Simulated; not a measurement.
**What SnPt (model cell, started as wurtzite) distorts into**

Aim: this structure of SnPt (model cell, started as wurtzite) is to be tested for unstable modes, and one is followed downhill.

Calculated with an electronic-structure code; DFT LDA, scalar-relativistic, plane waves, PAW.

Report form: the programs' logs are mostly left out.

The structure was built from a prototype and need not be the compound's stable phase.

## 1. The structure

It takes space group P6_3/mmc (No. 194, hexagonal). The conventional cell has a = 4.553 Å, b = 4.553 Å, c = 5.256 Å, α = 90.00°, β = 90.00°, γ = 120.00°. Nearest to Pt lie 5 Sn at 2.63 Å. Nearest to Sn lie 5 Pt at 2.63 Å. Farther neighbours are not listed.

## 2. Phonons on a q mesh

The cell comes from relaxations at this level that are not shown. Stability and thermal properties need the whole zone. Linear response on a 2×2×2 q mesh gives force constants as far as a supercell of that size would.

Input file input.yaml:

```yaml
crystal:
  lattice:
    - [4.5527016667, 3.0308e-06, 0.0]
    - [-2.2763534581, 3.9427537838, 0.0]
    - [0.0, 0.0, 5.2561365379]
  atoms:
    - { symbol: Pt, position: [0.3333333333, 0.6666666667, -0.0625] }
    - { symbol: Pt, position: [0.6666666667, 0.3333333333, 0.4375] }
    - { symbol: Sn, position: [0.3333333333, 0.6666666667, 0.4375] }
    - { symbol: Sn, position: [0.6666666667, 0.3333333333, 0.9375] }
kpoints:
  mp_grid: { grid: [10, 10, 8] }
hamiltonian:
  xc: lda
scf:
  occupations: { method: methfessel_paxton, width: 0.15 }
output:
  eigenvalues: true
phonons:
  method: dfpt
  qmesh: [2, 2, 2]
  temperatures: { t_max: 1000, t_step: 50 }
  qpath:
    path:
      - [[0.0, 0.0, 0.0], [0.5, 0.0, 0.0], [0.33333333, 0.33333333, 0.0], [0.0, 0.0, 0.0], [0.0, 0.0, 0.5], [0.5, 0.0, 0.5], [0.33333333, 0.33333333, 0.5], [0.0, 0.0, 0.5]]
      - [[0.5, 0.0, 0.5], [0.5, 0.0, 0.0]]
      - [[0.33333333, 0.33333333, 0.5], [0.33333333, 0.33333333, 0.0]]
    npoints: 10
```

On the command line:

```console
$ dft run input.yaml --threads 4 --pin off --max-ram 7168MiB --backend cpu --events-out ev --progress --plain --runs-dir out
```

The job ended after 15 min (4 threads of Arm Neoverse N1, shared host; peak memory 2.4 GiB; 52 min of CPU time).

Numbers from this step:

```
volume per atom                                         : 23.59 Å³
gap on the k-mesh                                       : 0 eV
sum-rule residual before enforcement                    : 5.38e-5 eV/Å²
lowest frequency on the path                            : -73.59 cm⁻¹
point group                                             : 6/mmm
highest frequency on the path or at a solved wavevector : 201.6 cm⁻¹
highest optical mode at the zone centre (no LO-TO term) : 201.6 cm⁻¹
lowest optical zone-centre mode                         : -73.59 cm⁻¹
lowest mode on the q mesh (acoustic modes at Γ apart)   : -73.59 cm⁻¹
```

Frequencies (cm⁻¹) solved at each irreducible wavevector; negative means imaginary. Frequencies by wavevector, by row:

```
q in reciprocal lattice units  star  mode 1  mode 2  mode 3  mode 4  mode 10  mode 11  mode 12
                        0 0 0     1   -73.6   -32.9   -32.9       0    180.2    180.2    201.6
                     0 0 -0.5     1   -15.8   -15.8   -15.8   -15.8    175.6    175.6    175.6
                     0 -0.5 0     3   -52.9   -38.4     -20    20.5    173.4    182.8    191.1
                  0 -0.5 -0.5     3    17.9    17.9    93.3    93.3    165.6    178.2    178.2
```

Interpolated from a 2×2×2 q mesh. The phonon branches at the labelled points (cm⁻¹):

| point | branch 1 | branch 2 | branch 3 | branch 4 | branch 9 | branch 10 | branch 11 | branch 12 |
| --- | --- | --- | --- | --- | --- | --- | --- | --- |
| Γ | -74 | -33 | -33 | 0 | 171 | 180 | 180 | 202 |
| halfway | -66 | -36 | -2 | 15 | 171 | 176 | 177 | 198 |
| M | -53 | -38 | -20 | 20 | 155 | 173 | 183 | 191 |
| halfway | -49 | -26 | -22 | 30 | 158 | 175 | 184 | 190 |
| K | -38 | -38 | 23 | 37 | 160 | 177 | 187 | 187 |
| halfway | -63 | -31 | -8 | 20 | 167 | 177 | 177 | 196 |
| Γ | -74 | -33 | -33 | 0 | 171 | 180 | 180 | 202 |
| halfway | -28 | -28 | -4 | -4 | 171 | 179 | 179 | 192 |
| A | -16 | -16 | -16 | -16 | 176 | 176 | 176 | 176 |
| halfway | 6 | 6 | 60 | 60 | 171 | 171 | 177 | 177 |
| L | 18 | 18 | 93 | 93 | 166 | 166 | 178 | 178 |
| halfway | 26 | 26 | 96 | 96 | 168 | 168 | 178 | 178 |
| H | 32 | 32 | 99 | 99 | 169 | 169 | 178 | 178 |
| halfway | 14 | 14 | 68 | 68 | 170 | 170 | 177 | 177 |
| A | -16 | -16 | -16 | -16 | 176 | 176 | 176 | 176 |
| jump to L | 18 | 18 | 93 | 93 | 166 | 166 | 178 | 178 |
| halfway | -28 | 24 | 57 | 70 | 159 | 171 | 180 | 186 |
| M | -53 | -38 | -20 | 20 | 155 | 173 | 183 | 191 |
| jump to H | 32 | 32 | 99 | 99 | 169 | 169 | 178 | 178 |
| halfway | 26 | 36 | 64 | 64 | 162 | 174 | 183 | 183 |
| K | -38 | -38 | 23 | 37 | 160 | 177 | 187 | 187 |

Symmetry leaves 4 wavevectors to solve. The lowest mode among them, the acoustic zeros apart, lies at Γ and is imaginary, 73.6i cm⁻¹, so the energy falls along it.

## 3. The mode frozen in, largest atomic shift 0 Å

The mode followed lies at q = (0, -0.5, 0) with frequency 52.9i cm⁻¹, one of the unstable modes though not the softest. At small amplitude the distorted cell has space group no. 62 by a symmetry search on the positions. The undistorted cell that holds it gives the zero of energy on the same k mesh.

System of this step: SnPt (model cell, started as wurtzite). Symmetry: P6_3/mmc, No. 194, hexagonal system. Conventional cell: a = 4.553 Å, b = 4.553 Å, c = 5.256 Å, α = 90.00°, β = 90.00°, γ = 120.00°. Pt has 5 Sn at 2.63 Å nearest. Nearest to Sn lie 5 Pt at 2.63 Å. Farther neighbours are not listed.

Input file input.yaml:

```yaml
crystal:
  lattice:
    - [-4.5527016667, -3.0308e-06, 0.0]
    - [0.0, 0.0, -5.2561365379]
    - [5.2494e-06, -7.8855105984, 0.0]
  atoms:
    - { symbol: Pt, position: [0.5, 0.0625, 0.1666666667] }
    - { symbol: Pt, position: [1.0, 0.0625, 0.6666666667] }
    - { symbol: Pt, position: [0.0, 0.5625, 0.3333333333] }
    - { symbol: Pt, position: [0.5, 0.5625, 0.8333333333] }
    - { symbol: Sn, position: [0.5, 0.5625, 0.1666666667] }
    - { symbol: Sn, position: [1.0, 0.5625, 0.6666666667] }
    - { symbol: Sn, position: [0.0, 0.0625, 0.3333333333] }
    - { symbol: Sn, position: [0.5, 0.0625, 0.8333333333] }
kpoints:
  mp_grid: { grid: [8, 6, 4] }
hamiltonian:
  xc: lda
scf:
  occupations: { method: methfessel_paxton, width: 0.15 }
output:
  forces: true
  stress: true
  eigenvalues: true
```

Elapsed: 22 s, on 4 threads; peak memory 0.95 GiB; 87 s of CPU time.

Numbers from this step:

```yaml
pressure: -0.01965 GPa
energy_from_the_undistorted_cell: 0 meV/atom
```

The run ends at a pressure of -0.02 GPa, with forces up to 0.0065 eV/Å.

## 4. The mode frozen in, largest atomic shift 0.32 Å

The atoms are moved along the unstable eigenvector, the largest shift by 0.32 Å, with the cell fixed.

Input file input.yaml:

```yaml
crystal:
  lattice:
    - [-4.5527016667, -3.0308e-06, 0.0]
    - [0.0, 0.0, -5.2561365379]
    - [5.2494e-06, -7.8855105984, 0.0]
  atoms:
    - { symbol: Pt, position: [0.5, 0.1195417414, 0.1666666667] }
    - { symbol: Pt, position: [1.0, 0.0054582586, 0.6666666667] }
    - { symbol: Pt, position: [0.0, 0.5054582586, 0.3333333333] }
    - { symbol: Pt, position: [0.5, 0.6195417414, 0.8333333333] }
    - { symbol: Sn, position: [0.5, 0.6233812191, 0.1666666667] }
    - { symbol: Sn, position: [1.0, 0.5016187809, 0.6666666667] }
    - { symbol: Sn, position: [0.0, 0.0016187809, 0.3333333333] }
    - { symbol: Sn, position: [0.5, 0.1233812191, 0.8333333333] }
kpoints:
  mp_grid: { grid: [8, 6, 4] }
hamiltonian:
  xc: lda
scf:
  occupations: { method: methfessel_paxton, width: 0.15 }
output:
  forces: true
  stress: true
  eigenvalues: true
  write_density: true
  write_potential: true
  elf: true
  volumetric_format: npy
```

Elapsed: 32 s, on 4 threads; peak memory 0.94 GiB.

Numbers from this step:

| Property | Result |
| --- | --- |
| pressure | -2.821 GPa |
| energy from the undistorted cell | -27.49 meV/atom |

The energy, extrapolated to zero smearing, is -27.49 meV/atom against the undistorted cell.

The run ends at a pressure of -2.82 GPa, with forces up to 0.64 eV/Å.

## 5. Energy along the mode, all amplitudes (two of the runs are shown above)

An imaginary frequency means negative curvature, so the energy should fall and then rise again as anharmonic terms take over.

This step gave:

| Property | Result |
| --- | --- |
| depth at the lowest point sampled | 27.49 meV/atom |
| largest atomic shift at that point | 0.32 Å |

The energy from the parent by largest atomic shift:

```
largest atomic shift (Å)  energy from the parent (meV/atom)
                   0.000                                  0
                   0.040                              -1.35
                   0.080                              -4.91
                   0.140                              -12.5
                   0.220                              -22.7
                   0.320                              -27.5
                   0.450                              -5.66
                   0.600                               69.5
```

Displacement at unit largest shift by atom:

```csv
atom,x (Å),y (Å),z (Å),size
Pt1,0.00,0.00,-0.94,0.94
Pt2,0.00,0.00,0.94,0.94
Pt3,0.00,0.00,0.94,0.94
Pt4,0.00,0.00,-0.94,0.94
Sn5,0.00,0.00,-1.00,1.00
Sn6,0.00,0.00,1.00,1.00
Sn7,0.00,0.00,1.00,1.00
Sn8,0.00,0.00,-1.00,1.00
```

The lowest of the steps tried is at 0.32 Å, 27.5 meV/atom below the parent; the bottom of the well need not coincide with a step.

## 6. Relaxation from the frozen mode

Starting from the lowest point found, all atoms and the cell are let go, so that strain and other modes of the same symmetry can join in.

input.yaml, as its differences from that of step 4:

```diff
@@ -24,5 +24,6 @@
   eigenvalues: true
-  write_density: true
-  write_potential: true
-  elf: true
-  volumetric_format: npy
+relax:
+  adjacent_minimum: "off"
+  f_tol: 0.002
+  max_steps: 120
+  cell: { stress_tol: 0.03 }
```

The job ended after 3.5 min (4 threads; peak memory 0.98 GiB).

Step by step:

| step | energy less that of the first step (eV) | largest force component (eV/Å) | pressure (GPa) | volume (Å³) |
| --- | --- | --- | --- | --- |
| 1 | 0.0000 | 0.5875 | -2.82 | 188.70 |
| 2 | -0.3257 | 0.5048 | 4.89 | 173.23 |
| 3 | -0.5780 | 0.3710 | 0.63 | 175.48 |
| 4 | -0.6259 | 0.0741 | -0.56 | 175.83 |
| 5 | -0.6273 | 0.0418 | 0.59 | 173.64 |
| 6 | -0.6326 | 0.0191 | -0.04 | 174.92 |
| 7 | -0.6328 | 0.0003 | 0.01 | 174.87 |
| 8* | -0.6275 | 0.0006 | 0.00 | 174.87 |

Relaxation steps marked * repeat the geometry before them on a plane-wave basis chosen anew for their cell, so energy and pressure can jump there.

The run keeps the 8 symmetry operations that it works with, so distortions that break them were not tested.

| cell as run | before | after | change |
| --- | --- | --- | --- |
| a (Å) | 4.553 | 4.411 | -3.1 % |
| b (Å) | 5.256 | 5.301 | +0.9 % |
| c (Å) | 7.886 | 7.478 | -5.2 % |
| volume (Å³/atom) | 23.59 | 21.86 | -7.3 % |

The atoms that moved most (Å, as changes of fractional coordinates times the final cell):

| atom | dx | dy | dz | length |
| --- | --- | --- | --- | --- |
| Pt3 | 0.000 | 0.329 | 0.154 | 0.363 |
| Pt1 | 0.000 | -0.329 | -0.154 | 0.363 |
| Pt2 | 0.000 | -0.329 | 0.154 | 0.363 |
| Pt4 | 0.000 | 0.329 | -0.154 | 0.363 |
| Sn7 | 0.000 | -0.184 | 0.156 | 0.241 |
| Sn8 | 0.000 | -0.184 | -0.156 | 0.241 |
| Sn5 | 0.000 | 0.184 | -0.156 | 0.241 |
| Sn6 | 0.000 | 0.184 | 0.156 | 0.241 |

This step gave:

```yaml
pressure: 0.004765 GPa
volume_per_atom: 21.86 Å³
```

The distorted start has space group Pnma; the relaxation ends in Pnma.

## 7. The new phase in its own primitive cell

The relaxed structure is symmetrised, reduced to its primitive cell and relaxed tightly, as its phonons need.

Input file input.yaml:

```yaml
crystal:
  lattice:
    - [5.3010433711, 0.0, 0.0]
    - [0.0, 4.411300293, 0.0]
    - [0.0, 0.0, 7.4778665612]
  atoms:
    - { symbol: Pt, position: [0.8361340058, 0.25, 0.539318579] }
    - { symbol: Pt, position: [0.6638659942, 0.75, 0.039318579] }
    - { symbol: Pt, position: [0.1638659942, 0.75, 0.460681421] }
    - { symbol: Pt, position: [0.3361340058, 0.25, 0.960681421] }
    - { symbol: Sn, position: [0.3402469548, 0.25, 0.6078761872] }
    - { symbol: Sn, position: [0.1597530452, 0.75, 0.1078761872] }
    - { symbol: Sn, position: [0.6597530452, 0.75, 0.3921238128] }
    - { symbol: Sn, position: [0.8402469548, 0.25, 0.8921238128] }
kpoints:
  mp_grid: { grid: [6, 8, 4] }
hamiltonian:
  xc: lda
scf:
  occupations: { method: methfessel_paxton, width: 0.15 }
output:
  forces: true
  stress: true
  eigenvalues: true
relax:
  adjacent_minimum: "off"
  f_tol: 0.001
  max_steps: 60
  cell: { stress_tol: 0.01 }
```

Wall time 89 s (4 threads); peak memory 0.93 GiB.

Little changed from the start: no atom moved by 0.005 Å and no cell edge by 0.1 %.

This step gave:

| Quantity | Value |
| --- | --- |
| pressure | -0.001022 GPa |

The largest force component left is 0.88 meV/Å and the pressure is -0.001 GPa, within the tolerances set. The cell now holds 21.86 Å³/atom.

## 8. Modes of the new phase, k-mesh 6×8×4

A relaxed structure may still be a saddle point, so its zone-centre modes are computed. No field response is asked, since the mesh shows no gap.

Input file input.yaml:

```yaml
crystal:
  lattice:
    - [5.3018246018, 0.0, 0.0]
    - [0.0, 4.4127119077, 0.0]
    - [0.0, 0.0, 7.4733310709]
  atoms:
    - { symbol: Pt, position: [0.8361887255, 0.25, 0.5391832278] }
    - { symbol: Pt, position: [0.6638112745, 0.75, 0.0391832278] }
    - { symbol: Pt, position: [0.1638112745, 0.75, 0.4608167722] }
    - { symbol: Pt, position: [0.3361887255, 0.25, 0.9608167722] }
    - { symbol: Sn, position: [0.3403050108, 0.25, 0.6078253624] }
    - { symbol: Sn, position: [0.1596949892, 0.75, 0.1078253624] }
    - { symbol: Sn, position: [0.6596949892, 0.75, 0.3921746376] }
    - { symbol: Sn, position: [0.8403050108, 0.25, 0.8921746376] }
kpoints:
  mp_grid: { grid: [6, 8, 4] }
hamiltonian:
  xc: lda
scf:
  occupations: { method: methfessel_paxton, width: 0.15 }
output:
  eigenvalues: true
phonons:
  method: dfpt
```

Elapsed: 6.7 min, on 4 threads; peak memory 2.9 GiB.

Numbers from this step:

- sum-rule residual before enforcement: 1.82e-4 eV/Å²
- point group: mmm
- highest optical mode at the zone centre (no LO-TO term): 189.8 cm⁻¹
- lowest optical zone-centre mode: -5.12 cm⁻¹

Patterns of degenerate modes are one choice out of their space. Modes at Γ, with each element's share of the kinetic energy (negative means imaginary):

| mode | frequency (cm⁻¹) | symmetry | Pt % | Sn % |
| --- | --- | --- | --- | --- |
| 1 | -5.1 | Au | 59 | 41 |
| 2 | 0.0 | acoustic | 62 | 38 |
| 3 | 0.0 | acoustic | 62 | 38 |
| 4 | 0.0 | acoustic | 62 | 38 |
| 5 | 27.1 | B1u | 67 | 33 |
| 6 | 55.7 | Ag | 68 | 32 |
| 7 | 59.4 | B3g | 62 | 38 |
| 8 | 69.5 | B1g | 64 | 36 |
| 9 | 74.4 | B2g | 81 | 19 |
| 10 | 89.7 | Ag | 63 | 37 |
| 11 | 91.6 | B3u | 74 | 26 |
| 12 | 107.3 | B2g | 84 | 16 |
| 13 | 145.2 | B3u | 34 | 66 |
| 14 | 149.8 | B1u | 36 | 64 |
| 15 | 157.0 | Au | 41 | 59 |
| 16 | 157.1 | B2g | 7 | 93 |
| 17 | 164.8 | B2u | 38 | 62 |
| 18 | 169.9 | Ag | 33 | 67 |
| 19 | 173.3 | Ag | 37 | 63 |
| 20 | 181.1 | B3u | 30 | 70 |
| 21 | 183.7 | B2g | 29 | 71 |
| 22 | 185.3 | B1g | 36 | 64 |
| 23 | 186.5 | B3g | 38 | 62 |
| 24 | 189.8 | B1u | 35 | 65 |

Displacements in mode 5 (27.1 cm⁻¹), the largest set to 1:
```
Pt1 -1.00  0.00  0.02
Pt2  1.00  0.00  0.02
Pt3 -1.00  0.00  0.02
Pt4  1.00  0.00  0.02
Sn5 -0.90  0.00 -0.03
Sn6  0.90  0.00 -0.03
Sn7 -0.90  0.00 -0.03
Sn8  0.90  0.00 -0.03
```

Displacements in mode 15 (157.0 cm⁻¹), the largest set to 1:
```
Pt1  0.00  0.65  0.00
Pt2  0.00 -0.65  0.00
Pt3  0.00  0.65  0.00
Pt4  0.00 -0.65  0.00
Sn5  0.00 -1.00  0.00
Sn6  0.00  1.00  0.00
Sn7  0.00 -1.00  0.00
Sn8  0.00  1.00  0.00
```

Before it was imposed, the acoustic sum rule was missed by 1.8e-4 eV/Å². Small misses are needed for a sound result but don't prove that mesh and cutoff are converged. The lowest optical mode is slightly imaginary, 5.1i cm⁻¹, too near zero to call.

## 9. The phases reached

The phases reached along the modes that were followed are set side by side.

Energies are those of the first relaxation, on the mesh of the frozen mode; space group, volume and gap are those of the last relaxation. Phases, by row:

```csv
mode frozen in,space group,energy from parent (meV/atom),volume (Å³/atom),gap on mesh (eV),lowest zone-centre optical mode (cm⁻¹),largest shift (Å)
parent,P6_3/mmc,0,23.59,0,–,–
"q = (0, 0, 0), 74i cm⁻¹",P-3m1,-100.3,21.92,0,38.6,0.384
"q = (0, -0.5, 0), 53i cm⁻¹",Pnma,-105.9,21.86,0,-5.1,0.563
```

## 10. Summary of results

```
unstable mode of the parent                                                      : q = (0, -0.5, 0), 53i cm⁻¹
depth at the lowest point sampled                                                : 27.5 meV/atom
largest atomic shift at that point                                               : 0.32 Å
space group reached (within 0.01 Å)                                              : Pnma
energy gained over the parent (first relaxation, on the mesh of the frozen mode) : 106 meV/atom
volume per atom, phase reached                                                   : 21.9 Å³
lowest optical zone-centre mode, phase reached                                   : -5.1 cm⁻¹
highest optical mode at the zone centre (no LO-TO term), phase reached           : 190 cm⁻¹
```

**Reading.** Along this mode the structure falls into Pnma, 106 meV/atom below the parent. At the parent's cell the well is 27.49 meV/atom deep on the steps tried, with its lowest point at a shift of 0.32 Å. Relaxing atoms and cell changes the gain by +78.37 meV/atom against the lowest step (energies at zero smearing). Most of the total comes from this relaxation. The lowest mode at the zone centre of the new cell, 5.1i cm⁻¹, is too near zero to call. Of the 2 patterns followed to their end from this parent, this one reaches the lowest energy. Each path keeps the symmetry of its pattern, so a lower phase may lie along a pattern not tried. The relaxed cell left the space group of the starting entry, even within 0.1 Å, so it may not be the phase that the entry, or a measurement on it, describes. With no gap, or one that is small against the smearing, the frequencies hang on the k mesh and the smearing, most of all near Kohn anomalies. An optical mode within 15 cm⁻¹ of zero is at the mercy of small errors in the force constants, and even its sign is uncertain. Spin-orbit coupling is left out, which can matter for the heavy elements here. A phonon run warned that its eigensolver left some bands unconverged in a pass. The starting cell was built on a prototype and not taken from a measurement, so the phase need not exist.

[Logs are printed without paths, hosts, clocks, repeated set-up lines and the standing remarks that a program may print on its own settings, such as how far it seeks lower states.]

[Hosts, paths, dates, database ids (printed as entryN), source tags and the programs' standing remarks are cut or masked in the printed files.]
